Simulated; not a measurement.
# SiC (F-43m): C_i (6-fold void), q = 0, part 2 of 2

Aim: the structure, spin and electronic states of C_i (6-fold void) in SiC (F-43m) with charge 0. The model is a cell of 54 host atoms with 1 C put in.

Plane-wave PAW DFT, r2SCAN; relaxation and single points of a defect supercell.

So far. Step 2 (Relaxing the atoms, r2SCAN): Among the atoms that came to bonding distance: Si19–C55 1.88 Å (from 2.83); C24–C55 1.36 Å (from 1.81).

## 3. Single point on the relaxed structure

Level of this step: plane-wave PAW DFT, r2SCAN; single point of a neutral defect supercell on the structure relaxed with r2SCAN.

This run also reports how far each state near the gap is spread.

Input file q0.point/input.yaml:

```yaml
crystal:
  checkpoint: "../q0.relax.run"
  host: checkpoint
basis:
  ecutwfc: 500
  xc_grid: 2
hamiltonian:
  xc: r2scan
kpoints:
  mp_grid: { grid: [2, 2, 2], shift: [0.5, 0.5, 0.5] }
scf:
  occupations: { method: fixed }
  max_iter: 60
output:
  forces: true
  eigenvalues: true
  charged_corrections:
    epsilon: 7.01
    static_epsilon: 10.34
    defect_position: [0.208333, 0.208333, 0.708333]
  eigenstates: { localisation: true }
  populations: true
  band_densities: [{ bands: [v1, v1] }, { bands: [c1, c1] }]
  write_density: true
  write_potential: true
  volumetric_format: npy
  elf: true
checkpoint:
  read: "../q0.relax.run"
  write: "../q0.point.run"
  compress: false
  write_wavefunctions: false
  write_every: 100000
```

Command:

```sh
> dft run input.yaml --threads 4 --pin off --max-ram 7536MiB --backend cpu --events-out ev --progress --plain --runs-dir out
```

Numbers of over 12 decimals in the logs are rounded to 6 here.

Log:

```text
[...]
crystal.checkpoint: the structure is that of <dir>, a `relax` run, at its step 23: its result, under r2scan at a charge of 0 e; 55 atoms read, 0 with a starting moment; crystal.structure_sha256 for this input is
[...]
Crystal: 55 atoms, lattice volume = 558.130 Å³
Basis set: ecut = 500 eV, 14163 PW (Γ), exchange–correlation on 144×144×144 points (8 copies of the dense FFT grid, shifted against one another)
Bands: 165, of which v1, the nominal top of the filled ones, is band 110 counted from 1 (109 counted from 0)
Symmetry: 1 space group operations
[...]
k-points: 4 of 8 (time reversal used)
[...]
SCF iter   1: F=—  HF=-24310.623628 eV  |F-HF|=—  |Δ(HF+E_count)|=         —  Δρ=9.48e-7  dr2=3.69e-9  dr2_τ=3.27e-10  ethr=5.30e-12  ⟨swp⟩=3.0  Hψ=1541  notcnv=0
[...]
SCF iter   2: F=-24310.623628 eV  HF=-24310.623628 eV  |F-HF|=1.01e-9  |Δ(HF+E_count)|=   1.67e-9  Δρ=5.95e-7  dr2=1.45e-9  dr2_τ=2.52e-11  ethr=1.68e-12  ⟨swp⟩=7.0  Hψ=3020  notcnv=0
SCF 1 converged in 2 iterations: F = -24310.623628 eV  dr2 = 1.45e-9
[...]
SCF converged after 2 iterations
Free energy (F): -24310.623628 eV
[...]
Internal energy: -24310.623628 eV  (E = F + TS)
E sigma→0 (E₀):  -24310.623628 eV
Fermi energy:    10.979370 eV
[...]
--- Forces (eV/Å), atoms counted from 1 ---
  atom   1  Si    -0.00115587    -0.00083942     0.00251764
  atom   2  C      0.00226127    -0.00015071     0.00117431
  [... 3 atoms left out ...]
  atom   6  C     -0.00384241    -0.00118611    -0.00200594
  [... 4 atoms left out ...]
  atom  11  Si    -0.00172183     0.00007645    -0.00189372
  atom  12  C     -0.00161803     0.00131832    -0.00137215
  [... 6 atoms left out ...]
  atom  19  Si     0.00228723     0.00020105    -0.00554483
  [... 2 atoms left out ...]
  atom  22  C     -0.00061536    -0.00084152    -0.00230739
  atom  23  Si     0.00423070     0.00017814     0.00721979
  atom  24  C     -0.00429261    -0.00108024     0.01127548
  [... 3 atoms left out ...]
  atom  28  C     -0.00022445     0.00063984    -0.00272769
  atom  29  Si     0.00214094     0.00207295     0.00127160
  [... 25 atoms left out ...]
  atom  55  C     -0.00673458     0.00355995    -0.00318089
  max |Σ_I F_I| component: 7.72e-3 eV/Å
--- Band table (eV) ---
[...]
[... further k-points left out ...]
--- Löwdin populations: 55 sites ---
  site symbol       q [e]
     0     Si      2.8893
     1      C      5.0462
  [... 3 atoms left out ...]
     5      C      5.0229
  [... 4 atoms left out ...]
    10     Si      2.8844
    11      C      5.0242
  [... 6 atoms left out ...]
    18     Si      2.8052
  [... 2 atoms left out ...]
    21      C      5.0262
    22     Si      2.8505
    23      C      4.3801
  [... 3 atoms left out ...]
    27      C      5.0264
    28     Si      2.8530
  [... 25 atoms left out ...]
    54      C      4.7468
  spilling = 0.010770 (of n_electrons = 220.000000)
--- Band densities, each state counted as filled ---
  window                                       electrons  max residual (eV)  cut levels
  bands: [v1, v1]                               2.000000             1.4e-9           0
  bands: [c1, c1]                               2.000000             2.5e-5           0
```

Wall time 24 s (4 threads of Arm Neoverse V2, shared host); peak memory 2.4 GiB; 93 s of CPU time.

States next to the filling edge at the first k-point, on the run's own zero (eigenstates.tsv). The participation number counts the atoms that a state is spread over, of 55; bands count from 0.

```tsv
spin	band	energy (eV)	occupation	participation	largest share on	share
both	104	8.734	2.00	40.3	C42	0.05
both	105	8.814	2.00	42.5	C34	0.04
both	106	8.895	2.00	32.9	C42	0.07
both	107	9.319	2.00	39.4	C14	0.04
both	108	9.376	2.00	40.1	C2	0.04
both	109	10.305	2.00	8.7	C24	0.22
both	110	11.557	0.00	5.0	C24	0.42
both	111	12.227	0.00	45.5	Si41	0.06
both	112	12.397	0.00	49.6	Si29	0.03
both	113	12.596	0.00	48.7	Si7	0.03
both	114	13.034	0.00	49.8	Si41	0.04
```

Under r2SCAN at the first k-point of a 2×2×2 shifted mesh, the highest filled state is spread over 9 of 55 atoms, and the lowest empty one, 1.25 eV above it, is spread over 5 of 55 atoms.

Valence electrons by atom (Löwdin), nearest atoms first, with the excess over far atoms of the same element, which can also hold differences between inequivalent host sites (the log counts sites from 0):

```tsv
atom	distance from the centre (Å)	electrons	excess
C55	1.35	4.747	-0.275
Si29	1.79	2.853	-0.041
Si23	1.79	2.851	-0.044
C12	1.84	5.024	0.003
C6	1.85	5.023	0.002
Si11	1.87	2.884	-0.010
C24	2.70	4.380	-0.641
C28	2.83	5.026	0.005
```

Smooth density of the highest filled band in the ab plane at fractional z = 0.708, through the centre, with atoms of Si and C within 0.45 Å of it.

Values in Å⁻³, 13 rows by 16 columns, each cell a mean:
```
0.00 0.00 0.00 0.00 0.00 0.00 0.00 0.00 0.01 0.07 0.06 0.01 0.00 0.00 0.00 0.00
0.00 0.00 0.00 0.00 0.00 0.00 0.00 0.00 0.00 0.00 0.01 0.00 0.00 0.00 0.00 0.00
0.00 0.00 0.00 0.00 0.00 0.00 0.00 0.00 0.00 0.00 0.00 0.00 0.00 0.00 0.00 0.00
0.00 0.00 0.00 0.00 0.00 0.00 0.00 0.00 0.00 0.00 0.00 0.00 0.00 0.00 0.00 0.00
0.00 0.00 0.00 0.00 0.00 0.00 0.00 0.00 0.00 0.00 0.00 0.00 0.00 0.00 0.00 0.00
0.00 0.00 0.00 0.00 0.00 0.00 0.00 0.00 0.00 0.00 0.00 0.00 0.00 0.00 0.00 0.00
0.00 0.00 0.00 0.00 0.00 0.00 0.00 0.00 0.00 0.00 0.00 0.00 0.00 0.00 0.00 0.00
0.00 0.00 0.00 0.00 0.00 0.00 0.00 0.00 0.00 0.00 0.00 0.00 0.00 0.00 0.00 0.00
0.00 0.00 0.00 0.00 0.00 0.00 0.00 0.00 0.00 0.00 0.00 0.00 0.00 0.00 0.00 0.00
0.00 0.00 0.00 0.00 0.01 0.01 0.01 0.00 0.00 0.00 0.00 0.00 0.00 0.00 0.00 0.00
0.00 0.00 0.00 0.00 0.02 0.08 0.06 0.00 0.00 0.00 0.00 0.00 0.00 0.00 0.00 0.00
0.00 0.00 0.00 0.00 0.01 0.09 0.15 0.02 0.05 0.05 0.01 0.00 0.00 0.00 0.00 0.00
0.00 0.00 0.00 0.00 0.00 0.01 0.02 0.01 0.12 0.21 0.07 0.00 0.00 0.00 0.00 0.00
```
Columns run along a (9.2 Å), rows up along b (9.2 Å). Atoms in or near the plane, at fractional coordinates: Si at (0.00, 0.00), C at (0.07, 0.09), Si at (0.99, 0.34), C at (0.07, 0.42), Si at (0.00, 0.66), C at (0.08, 0.75), Si at (0.32, 0.01), Si at (0.32, 0.35), C at (0.41, 0.42), Si at (0.33, 0.67), C at (0.41, 0.76), C at (0.76, 0.09), Si at (0.66, 0.34), C at (0.74, 0.42) and more.

Smooth density of the lowest empty band in the ab plane at fractional z = 0.708, through the centre, with atoms of Si and C within 0.45 Å of it.

Ten steps, logarithmic in the rise over the least value, from '_' (0.06 × 1e-2 Å⁻³) to '@' (9.02 × 1e-2 Å⁻³), each cell a mean:
```
::::--------..--++**++--**%%@@@@##==..--++==::--==--
::..::------::..------::==##%%%%##++....::--::::----
..__..::::--::::........--++******==--==--::::::::::
........::::::::::..____::--====--==**##**--::::::..
__..::--::..::::::--::____::::::::==##%%##++::::::::
..__::--::........----::..__......--**####==..::--::
..__..::::..______..----::..______::====----------::
::__..::::......____..::::::........::....--==++==--
::..::::::::......____..::::::::..........--==++++==
--::------::::....____..::::::--::......::::--==++++
==----------::::..........::::::::..__..::::::--====
------------::::..::::::..::::::::::....::::::::----
::----====::::......----::::::::::::::::....::::::::
__::++**++--..______..::::....::....::::..____....__
__::++##**==::..::..__......__....__..----..____..__
__..--++++========--....::..________..::--::::......
..__..::::--++####++--::::::::____......::::::--::::
__......__::++%%%%##++::--==--..__......::::------::
....::::____--**%%%%**::==++++--..::--....::--------
--::====::..::==##%%**::**####++::==++==--------====
++==++**++--++**####++::**%%@@##====####++++++======
++**++##**==**%%@@%%**..++%%@@@@##==##@@##******++++
==++==++**==++##@@@@##--++**%%%%##++++%%%%==++**++==
::--==--====--++##%%**--##@@@@##**==--**##++--++++==
```
Columns run along a (9.2 Å), rows up along b (9.2 Å). Atoms in or near the plane, at fractional coordinates: Si at (0.00, 0.00), C at (0.07, 0.09), Si at (0.99, 0.34), C at (0.07, 0.42), Si at (0.00, 0.66), C at (0.08, 0.75), Si at (0.32, 0.01), Si at (0.32, 0.35), C at (0.41, 0.42), Si at (0.33, 0.67), C at (0.41, 0.76), C at (0.76, 0.09), Si at (0.66, 0.34), C at (0.74, 0.42) and more.

ELF in the ab plane at fractional z = 0.708, through the centre, with atoms of Si and C within 0.45 Å of it. It is the smooth field of the valence electrons, not physical close to the nuclei.

Ten even steps from '0' (0.05) to '9' (0.95), each cell a mean:
```
13666651113323688403776531
65422234676310145322343234
99841015899730002578741026
89974114799863003689973026
87677524775677425777775226
87358854886379845885378636
89768973599779963798579843
48988983269878961379889951
13666662124665641126777741
55432223565421134664322334
99741014899630026998510027
89874114789862016899851026
86677525776676326775675237
97368854885378746884488647
99779962698679953798689844
48878861269888961379889841
14655442125666751125656631
65421136764322234565311235
99740037997410015898620037
89873037888631004899862027
86677337866754313676687336
97368746986776764685279746
89779953798777897588679953
48888961267656899448988851
```
Columns run along a (9.2 Å), rows up along b (9.2 Å). Atoms in or near the plane, at fractional coordinates: Si at (0.00, 0.00), C at (0.07, 0.09), Si at (0.99, 0.34), C at (0.07, 0.42), Si at (0.00, 0.66), C at (0.08, 0.75), Si at (0.32, 0.01), Si at (0.32, 0.35), C at (0.41, 0.42), Si at (0.33, 0.67), C at (0.41, 0.76), C at (0.76, 0.09), Si at (0.66, 0.34), C at (0.74, 0.42) and more.

## 4. Outcome

```yaml
charge: 0
total_moment: none, the run has no spin polarisation
energy_gained_in_the_first_finished_relaxation_of_this_state_as_set_up: 5.62 eV, from the start as set up
largest_displacement_from_the_places_given_at_the_start: 1.35 Å
neighbours_of_c55: C 1.36, Si 1.84, Si 1.85, Si 1.88, C 2.72, C 2.72 Å
highest_filled_state_at_the_first_k_point: spread over 9 of 55 atoms
lowest_empty_state_at_the_first_k_point: 1.25 eV above it, spread over 5 of 55 atoms
```

At charge 0 the cell relaxes by 5.62 eV from its start (a figure that depends in part on that start) in its first finished relaxation; after the last one (r2SCAN) atoms stand up to 1.35 Å from the places given at the start; at the first k-point the highest filled state is spread over 9 of 55 atoms and the lowest empty one lies 1.25 eV above it. The energy fell by 5.620 eV from the randomly displaced start; against the sites as typed, C55 ends farthest off, by 1.35 Å, once the mean shift is taken out. C55 ends 1.35 Å from where it was put, so the defect's name tells the start alone. Limits: r2SCAN makes the gap too small and tends to spread out bound carriers.

[Logs are printed without paths, hosts, clocks, repeated set-up lines and the standing remarks that a program may print on its own settings, such as how far it seeks lower states.]

[Hosts, paths, dates, database ids (printed as entryN), source tags and the programs' standing remarks are cut or masked in the printed files.]

[A defect's name tells the site on which it was built; relaxed atoms can leave that site.]

[For some hosts the program warned that the k-mesh of the response run may be too coarse for force constants and the static dielectric constant; such warnings are not shown here.]
